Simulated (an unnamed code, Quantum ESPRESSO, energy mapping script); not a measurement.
# MnI2 monolayer: exchange couplings from total energies

Wanted: the magnetic order of MnI2 monolayer, its couplings and an estimate of its ordering temperature, by PBE+U (4.4 eV), QE, GBRV.

Program: Quantum ESPRESSO 7.5. Level of theory: PBE with U = 4.4 eV on Mn d, ortho-atomic projectors; plane waves, U on orthogonalised atomic orbitals unless named otherwise, collinear spin, no spin–orbit coupling. Results are calculated unless marked as measured.

## Step 1: Starting point

The cell holds 3 atoms: 1 Mn and 2 I. Cell: a = 4.160 Å, b = 4.160 Å, c = 18.410 Å, α = 90.0°, β = 90.0°, γ = 120.0°. It derives from MnI2. one layer cut from the bulk crystal, unrelaxed, 15 A of vacuum. Vacuum lies along c.

A Hubbard U penalises fractional filling of the shell. It raises the cost of virtual hops to the neighbours, so couplings that rest on such hops usually weaken. These runs use Quantum ESPRESSO.

## Step 2: Probe run

One run in the crystal's own cell, under PBE with U = 3.2 eV on Mn d, ortho-atomic projectors, Quantum ESPRESSO with GBRV potentials, shows which elements keep a moment. Transition or f elements with 0.3 μB or more enter the spin model; moments induced on other atoms do not.

pw.in

```
&control
  calculation = 'scf'
  prefix = 'pw'
  outdir = './tmp/'
  pseudo_dir = './pseudo/'
  verbosity = 'low'
/
&system
  ibrav = 0
  nat = 3
  ntyp = 2
  ecutwfc = 45
  ecutrho = 360
  nbnd = 25
  occupations = 'smearing'
  smearing = 'fd'
  degauss = 0.00367493
  nspin = 2
  starting_magnetization(1) = 0.3000
/
&electrons
  conv_thr = 7.5e-09
  electron_maxstep = 120
  mixing_beta = 0.3
  mixing_mode = 'plain'
/
ATOMIC_SPECIES
  Mn 54.9380 Mn.upf
  I 126.9045 I.upf
CELL_PARAMETERS angstrom
  4.16000019 0.00000000 0.00000000
  -2.08000009 3.60266584 0.00000000
  0.00000000 0.00000000 18.41000000
ATOMIC_POSITIONS crystal
  Mn 0.00000000 0.00000000 0.50000000
  I 0.66666667 0.33333333 0.59261300
  I 0.33333333 0.66666667 0.40738700
K_POINTS automatic
  6 6 1 0 0 0
HUBBARD {ortho-atomic}
U Mn-3d 3.2
```

Run with:

```sh
> OMP_NUM_THREADS=1 mpirun -n 8 pw.x -nk 8 -in pw.in > pw.out
```

The log of the run:

```text
Program PWSCF v.7.5 starts
[...]
unit-cell volume          =    1861.9487 (a.u.)^3
     number of atoms/cell      =            3
[...]
number of electrons       =        29.00
     number of Kohn-Sham states=           25
     kinetic-energy cutoff     =      45.0000  Ry
     charge density cutoff     =     360.0000  Ry
     scf convergence threshold =      7.5E-09
[...]
Exchange-correlation= SLA  PW   PBE  PBE
[...]
Hubbard projectors: ortho-atomic
     Hubbard parameters of DFT+U (Dudarev formulation) in eV:
[...]
atomic species   magnetization
[...]
12 Sym. Ops., with inversion, found
[...]
number of k points=     7  Fermi-Dirac smearing, width (Ry)=  0.0037
[...]
Number of occupied Hubbard levels =    5.0000
     Atomic wfc used for Hubbard projectors are orthogonalized
[...]
iteration #  1     ecut=    45.00 Ry     beta= 0.30
[...]
Number of occupied Hubbard levels =    5.1233
[...]
total energy              =    -342.52983775 Ry
     estimated scf accuracy    <       0.20243396 Ry
     total magnetization       =     5.00 Bohr mag/cell
     absolute magnetization    =     5.00 Bohr mag/cell
     iteration #  2     ecut=    45.00 Ry     beta= 0.30
[...]
total energy              =    -342.56479066 Ry
     estimated scf accuracy    <       0.02383077 Ry
     total magnetization       =     5.00 Bohr mag/cell
     absolute magnetization    =     5.00 Bohr mag/cell
     iteration #  3     ecut=    45.00 Ry     beta= 0.30
[...]
total energy              =    -342.57114752 Ry
     estimated scf accuracy    <       0.00763821 Ry
     total magnetization       =     5.00 Bohr mag/cell
     absolute magnetization    =     5.00 Bohr mag/cell
[...]
total energy              =    -342.57400656 Ry
[...]
iteration # 10     ecut=    45.00 Ry     beta= 0.30
[...]
total energy              =    -342.57400671 Ry
     estimated scf accuracy    <       0.00000001 Ry
     total magnetization       =     5.00 Bohr mag/cell
     absolute magnetization    =     5.00 Bohr mag/cell
     iteration # 11     ecut=    45.00 Ry     beta= 0.30
[...]
Magnetic moment per site  (integrated on atomic sphere of radius R)
     atom   1 (R=0.292)  charge= 13.5361  magn=  4.6325
     atom   2 (R=0.292)  charge=  4.7329  magn=  0.0509
     atom   3 (R=0.292)  charge=  4.7329  magn=  0.0509
     End of self-consistent calculation
     =================== HUBBARD OCCUPATIONS ===================
     ------------------------ ATOM    1 ------------------------
     Tr[ns(  1)] (up, down, total) =   4.99079  0.26876  5.25955
     Atomic magnetic moment for atom   1 =   4.72203
     SPIN  1
     eigenvalues:
       0.998  0.998  0.998  0.998  0.998
     eigenvectors (columns):
      -0.000  0.000  0.000  0.000  1.000
      -0.154 -0.615 -0.669  0.388  0.000
[...]
occupation matrix ns (before diag.):
[...]
SPIN  2
     eigenvalues:
[...]
eigenvectors (columns):
[...]
occupation matrix ns (before diag.):
[...]
0.000 -0.000 -0.043  0.047 -0.000
       0.000 -0.043  0.000 -0.000  0.047
     Number of occupied Hubbard levels =    5.2596
 ------ SPIN UP ------------
          k = 0.0000 0.0000 0.0000 (  9573 PWs)   bands (ev):
   -83.8303 -52.5560 -52.5560 -52.5476 -14.4154 -13.9014  -6.8324  -6.7731
    -6.7731  -6.3831  -6.3831  -5.1975  -3.2827  -2.5485  -2.5485  -2.0393
    -2.0393   1.2749   2.3398   3.3420   3.4561   4.2237   4.2237   4.4416
     5.5752
          k = 0.0000 0.1925 0.0000 (  9549 PWs)   bands (ev):
[...]
5.4209
          k = 0.0000 0.3849 0.0000 (  9484 PWs)   bands (ev):
[...]
5.5029
          k = 0.0000-0.5774 0.0000 (  9466 PWs)   bands (ev):
[...]
------ SPIN DOWN ----------
[...]
k = 0.0000-0.5774 0.0000 (  9466 PWs)   bands (ev):
[...]
k = 0.1667 0.4811 0.0000 (  9500 PWs)   bands (ev):
[...]
6.3366
          k = 0.3333 0.5774 0.0000 (  9504 PWs)   bands (ev):
[...]
-4.8470  -4.3232  -3.5093  -3.5093   1.0862   1.2297   1.2297   1.3660
     1.3660   2.7372   4.3518   4.3518   5.8050   6.0332   6.3346   6.3346
     6.5209
     the Fermi energy is    -0.8296 ev
!    total energy              =    -342.57400677 Ry
     estimated scf accuracy    <          8.3E-10 Ry
     smearing contrib. (-TS)   =      -0.00000000 Ry
     internal energy E=F+TS    =    -342.57400677 Ry
     The total energy is F=E-TS. E is the sum of the following terms:
     one-electron contribution =    -814.84702266 Ry
     hartree contribution      =     408.41663578 Ry
     xc contribution           =    -123.51718333 Ry
     ewald contribution        =     187.34377479 Ry
     Hubbard energy            =       0.02978866 Ry
     total magnetization       =     5.00 Bohr mag/cell
     absolute magnetization    =     5.00 Bohr mag/cell
     convergence has been achieved in  11 iterations
=------------------------------------------------------------------------------=
   JOB DONE.
=------------------------------------------------------------------------------=
```

Elapsed: 26 s, on 8 MPI ranks of Arm Neoverse V1, shared host; peak memory 1.5 GiB; 3.4 min of CPU time.

Spin moment in the sphere by atom:

| atom | spin moment in the sphere (μB) |
| --- | --- |
| Mn1 | 4.63 |
| I2 | 0.05 |
| I3 | 0.05 |

The run ends ferromagnetic; Mn carries the moments.

## Step 3: Order 1: parallel, cell A of 6 atoms

Each cell gets its own parallel run on the same mesh, so that most of the mesh error cancels in the differences.

The potential files are GBRV's for PBE; pw.x takes the functional from them.

pw.in

```
&control
  calculation = 'scf'
  prefix = 'pw'
  outdir = './tmp/'
  pseudo_dir = './pseudo/'
  verbosity = 'low'
/
&system
  ibrav = 0
  nat = 6
  ntyp = 2
  ecutwfc = 45
  ecutrho = 360
  nbnd = 46
  occupations = 'smearing'
  smearing = 'fd'
  degauss = 0.00367493
  nspin = 2
  starting_magnetization(1) = 0.3000
/
&electrons
  conv_thr = 1.5e-08
  electron_maxstep = 120
  mixing_beta = 0.3
  mixing_mode = 'plain'
/
ATOMIC_SPECIES
  Mn 54.9380 Mn.upf
  I 126.9045 I.upf
CELL_PARAMETERS angstrom
  4.16000019 0.00000000 0.00000000
  -4.16000018 7.20533168 0.00000000
  0.00000000 0.00000000 18.41000000
ATOMIC_POSITIONS crystal
  Mn 0.00000000 0.00000000 0.50000000
  Mn 0.00000000 0.50000000 0.50000000
  I 0.66666667 0.16666667 0.59261300
  I 0.66666667 0.66666667 0.59261300
  I 0.33333333 0.33333333 0.40738700
  I 0.33333333 0.83333333 0.40738700
K_POINTS automatic
  6 3 1 0 0 0
HUBBARD {ortho-atomic}
U Mn-3d 4.4
```

Run with:

```sh
> OMP_NUM_THREADS=1 mpirun -n 8 pw.x -nk 4 -in pw.in > pw.out
```

The log of the run:

```text
[banner, memory and clock lines left out]
Program PWSCF v.7.5 starts
[...]
unit-cell volume          =    3723.8975 (a.u.)^3
     number of atoms/cell      =            6
[...]
number of electrons       =        58.00
     number of Kohn-Sham states=           46
     kinetic-energy cutoff     =      45.0000  Ry
     charge density cutoff     =     360.0000  Ry
     scf convergence threshold =      1.5E-08
[...]
Exchange-correlation= SLA  PW   PBE  PBE
[...]
Hubbard projectors: ortho-atomic
     Hubbard parameters of DFT+U (Dudarev formulation) in eV:
[...]
atomic species   magnetization
[...]
4 Sym. Ops., with inversion, found
[...]
number of k points=     8  Fermi-Dirac smearing, width (Ry)=  0.0037
[...]
Number of occupied Hubbard levels =   10.0000
     Atomic wfc used for Hubbard projectors are orthogonalized
[...]
iteration #  1     ecut=    45.00 Ry     beta= 0.30
[...]
Number of occupied Hubbard levels =   10.2168
[...]
total energy              =    -685.04337033 Ry
     estimated scf accuracy    <       0.40390744 Ry
     total magnetization       =    10.00 Bohr mag/cell
     absolute magnetization    =    10.00 Bohr mag/cell
     iteration #  2     ecut=    45.00 Ry     beta= 0.30
[...]
total energy              =    -685.10821347 Ry
     estimated scf accuracy    <       0.05045556 Ry
     total magnetization       =    10.00 Bohr mag/cell
     absolute magnetization    =    10.00 Bohr mag/cell
     iteration #  3     ecut=    45.00 Ry     beta= 0.30
[...]
total energy              =    -685.12176691 Ry
     estimated scf accuracy    <       0.01544513 Ry
     total magnetization       =    10.00 Bohr mag/cell
     absolute magnetization    =    10.00 Bohr mag/cell
     iteration #  4     ecut=    45.00 Ry     beta= 0.30
[...]
total energy              =    -685.12661209 Ry
     estimated scf accuracy    <       0.00506903 Ry
     total magnetization       =    10.00 Bohr mag/cell
     absolute magnetization    =    10.00 Bohr mag/cell
     iteration #  5     ecut=    45.00 Ry     beta= 0.30
[...]
total energy              =    -685.12707132 Ry
     estimated scf accuracy    <       0.00012212 Ry
     total magnetization       =    10.00 Bohr mag/cell
     absolute magnetization    =    10.01 Bohr mag/cell
     iteration #  6     ecut=    45.00 Ry     beta= 0.30
[...]
total energy              =    -685.12712323 Ry
     estimated scf accuracy    <       0.00011894 Ry
     total magnetization       =    10.00 Bohr mag/cell
     absolute magnetization    =    10.01 Bohr mag/cell
     iteration #  7     ecut=    45.00 Ry     beta= 0.30
[...]
total energy              =    -685.12715769 Ry
     estimated scf accuracy    <       0.00000414 Ry
     total magnetization       =    10.00 Bohr mag/cell
     absolute magnetization    =    10.01 Bohr mag/cell
     iteration #  8     ecut=    45.00 Ry     beta= 0.30
[...]
total energy              =    -685.12716031 Ry
     estimated scf accuracy    <       0.00000108 Ry
     total magnetization       =    10.00 Bohr mag/cell
     absolute magnetization    =    10.01 Bohr mag/cell
     iteration #  9     ecut=    45.00 Ry     beta= 0.30
[...]
total energy              =    -685.12716105 Ry
     estimated scf accuracy    <       0.00000098 Ry
     total magnetization       =    10.00 Bohr mag/cell
     absolute magnetization    =    10.01 Bohr mag/cell
     iteration # 10     ecut=    45.00 Ry     beta= 0.30
[...]
total energy              =    -685.12716128 Ry
     estimated scf accuracy    <       0.00000006 Ry
     total magnetization       =    10.00 Bohr mag/cell
     absolute magnetization    =    10.01 Bohr mag/cell
     iteration # 11     ecut=    45.00 Ry     beta= 0.30
[...]
Magnetic moment per site  (integrated on atomic sphere of radius R)
     atom   1 (R=0.292)  charge= 13.5207  magn=  4.6733
     atom   2 (R=0.292)  charge= 13.5207  magn=  4.6733
     atom   3 (R=0.292)  charge=  4.7376  magn=  0.0361
     atom   4 (R=0.292)  charge=  4.7376  magn=  0.0361
     atom   5 (R=0.292)  charge=  4.7376  magn=  0.0361
     atom   6 (R=0.292)  charge=  4.7376  magn=  0.0361
     End of self-consistent calculation
     =================== HUBBARD OCCUPATIONS ===================
     ------------------------ ATOM    1 ------------------------
     Tr[ns(  1)] (up, down, total) =   4.99231  0.23066  5.22297
     Atomic magnetic moment for atom   1 =   4.76165
     SPIN  1
     eigenvalues:
       0.998  0.998  0.999  0.999  0.999
     eigenvectors (columns):
      -0.000  0.000  0.000  0.000  1.000
      -0.111 -0.675 -0.435 -0.586  0.000
      -0.675  0.111 -0.586  0.434  0.000
       0.720 -0.119 -0.549  0.407  0.000
       0.119  0.720 -0.407 -0.549  0.000
     occupation matrix ns (before diag.):
       0.999  0.000 -0.000  0.000  0.000
       0.000  0.998  0.000 -0.000  0.000
      -0.000  0.000  0.998  0.000  0.000
       0.000 -0.000  0.000  0.998 -0.000
[...]
SPIN  2
     eigenvalues:
[...]
eigenvectors (columns):
[...]
occupation matrix ns (before diag.):
[...]
------------------------ ATOM    2 ------------------------
     Tr[ns(  2)] (up, down, total) =   4.99231  0.23066  5.22297
     Atomic magnetic moment for atom   2 =   4.76165
     SPIN  1
     eigenvalues:
[...]
eigenvectors (columns):
[...]
occupation matrix ns (before diag.):
[...]
SPIN  2
     eigenvalues:
[...]
eigenvectors (columns):
[...]
occupation matrix ns (before diag.):
       0.014  0.000  0.000  0.000 -0.000
       0.000  0.068 -0.000 -0.000 -0.037
       0.000 -0.000  0.068 -0.037  0.000
       0.000 -0.000 -0.037  0.040 -0.000
      -0.000 -0.037  0.000 -0.000  0.040
     Number of occupied Hubbard levels =   10.4459
 ------ SPIN UP ------------
          k = 0.0000 0.0000 0.0000 ( 19039 PWs)   bands (ev):
   -84.0323 -84.0322 -52.7546 -52.7539 -52.7537 -52.7537 -52.7458 -52.7457
   -14.4125 -13.8921 -13.7417 -13.7331  -7.5172  -7.4844  -7.4844  -7.4575
    -7.4175  -7.2757  -7.1517  -7.1517  -7.0258  -6.9959  -5.7539  -5.4000
    -5.3546  -3.9471  -3.6779  -3.2768  -2.6474  -2.5462  -2.5462  -2.3556
    -2.1015  -2.1015   0.8348   1.2475   2.3122   2.8223   3.3482   3.4665
     3.9325   3.9356   4.1777   4.1777   4.4442   4.8108
          k = 0.0000 0.1925 0.0000 ( 19033 PWs)   bands (ev):
   -84.0323 -84.0322 -52.7543 -52.7539 -52.7538 -52.7537 -52.7458 -52.7457
   -14.2749 -13.9625 -13.8390 -13.7386  -7.4734  -7.4455  -7.4423  -7.4091
    -7.3653  -7.2692  -7.1845  -7.1629  -7.1534  -7.0913  -5.5845  -5.3774
    -4.7709  -3.8386  -3.5065  -3.4238  -3.1424  -2.8696  -2.8686  -2.7626
    -2.2927  -2.1615   1.2789   1.8576   2.9062   2.9553   3.5400   3.6576
     3.8347   4.0471   4.4021   4.6069   4.6769   4.8884
          k = 0.1667 0.0962 0.0000 ( 19049 PWs)   bands (ev):
[...]
3.9913   4.0471   4.5997   4.6069   4.6501   4.9421
          k = 0.1667 0.2887 0.0000 ( 18958 PWs)   bands (ev):
[...]
4.2844   4.2844   4.4870   4.4871   4.9473   4.9473
          k = 0.3333 0.1925 0.0000 ( 18984 PWs)   bands (ev):
[...]
4.4020   4.5997   4.6501   4.6768   4.8884   5.1115
          k = 0.3333-0.0000 0.0000 ( 18983 PWs)   bands (ev):
[...]
4.2844   4.4870   4.9473   5.1335   5.3069   5.4385
          k =-0.5000-0.2887 0.0000 ( 18932 PWs)   bands (ev):
[...]
3.9356   3.9356   4.8108   4.8108   5.8454   5.8455
          k =-0.5000-0.0962 0.0000 ( 19000 PWs)   bands (ev):
[...]
4.5997   4.5997   4.6501   4.6501   5.3380   5.3380
 ------ SPIN DOWN ----------
          k = 0.0000 0.0000 0.0000 ( 19039 PWs)   bands (ev):
[...]
4.3133   4.6857   4.7568   4.9561   4.9561   5.4954
          k = 0.0000 0.1925 0.0000 ( 19033 PWs)   bands (ev):
[...]
4.3316   4.4205   4.4649   5.1714   5.2152   5.4405
          k = 0.1667 0.0962 0.0000 ( 19049 PWs)   bands (ev):
[...]
4.4205   4.4645   5.1168   5.1713   5.1828   5.4405
          k = 0.1667 0.2887 0.0000 ( 18958 PWs)   bands (ev):
[...]
4.6606   4.6606   4.8267   4.8267   5.3668   5.3670
          k = 0.3333 0.1925 0.0000 ( 18984 PWs)   bands (ev):
[...]
4.4649   5.1168   5.1828   5.2152   5.4245   5.5368
          k = 0.3333-0.0000 0.0000 ( 18983 PWs)   bands (ev):
[...]
4.6606   4.8267   5.3661   5.4687   5.5685   5.8017
          k =-0.5000-0.2887 0.0000 ( 18932 PWs)   bands (ev):
[...]
4.7567   4.7567   5.4954   5.4954   5.9072   5.9072
          k =-0.5000-0.0962 0.0000 ( 19000 PWs)   bands (ev):
   -78.8328 -78.8328 -47.6690 -47.6690 -47.6683 -47.6683 -47.6572 -47.6572
   -13.7098 -13.7098 -13.5635 -13.5635  -5.5767  -5.5766  -5.0442  -5.0442
    -4.1959  -4.1959  -3.8581  -3.8581  -3.5781  -3.5781  -3.3057  -3.3057
     1.2868   1.2868   1.4867   1.4867   1.6248   1.6248   1.8478   1.8478
     1.9023   1.9023   2.5638   2.5638   3.9166   3.9166   4.4645   4.4645
     5.1168   5.1168   5.1829   5.1829   5.5368   5.5368
     the Fermi energy is    -0.6974 ev
!    total energy              =    -685.12716139 Ry
     estimated scf accuracy    <          3.6E-09 Ry
     smearing contrib. (-TS)   =      -0.00000000 Ry
     internal energy E=F+TS    =    -685.12716139 Ry
     The total energy is F=E-TS. E is the sum of the following terms:
     one-electron contribution =   -1629.32863279 Ry
     hartree contribution      =     816.48262306 Ry
     xc contribution           =    -247.03987817 Ry
     ewald contribution        =     374.68754958 Ry
     Hubbard energy            =       0.07117694 Ry
     total magnetization       =    10.00 Bohr mag/cell
     absolute magnetization    =    10.01 Bohr mag/cell
     convergence has been achieved in  11 iterations
```

The job ended after 73 s (8 MPI ranks; peak memory 3.1 GiB; 9.8 min of CPU time).

Spin moment in the sphere by atom:

| atom | spin moment in the sphere (μB) |
| --- | --- |
| Mn1 | 4.67 |
| Mn2 | 4.67 |
| I3 | 0.04 |
| I4 | 0.04 |
| I5 | 0.04 |
| I6 | 0.04 |

The run ends ferromagnetic.

(Part 1 of 2 ends here.)

[Logs and program files are shortened in this print: banners, set-up blocks, solver, clock and traceback lines can be left out without a mark of their own.]

[Logs are printed without paths, hosts, clocks, repeated set-up lines and the standing remarks that a program may print on its own settings, such as how far it seeks lower states.]

[Hosts, paths, dates, database ids (printed as entryN), source tags and the programs' standing remarks are cut or masked in the printed files.]

[Where a cell is said to come from a database of computed structures, the database is the Materials Project.]
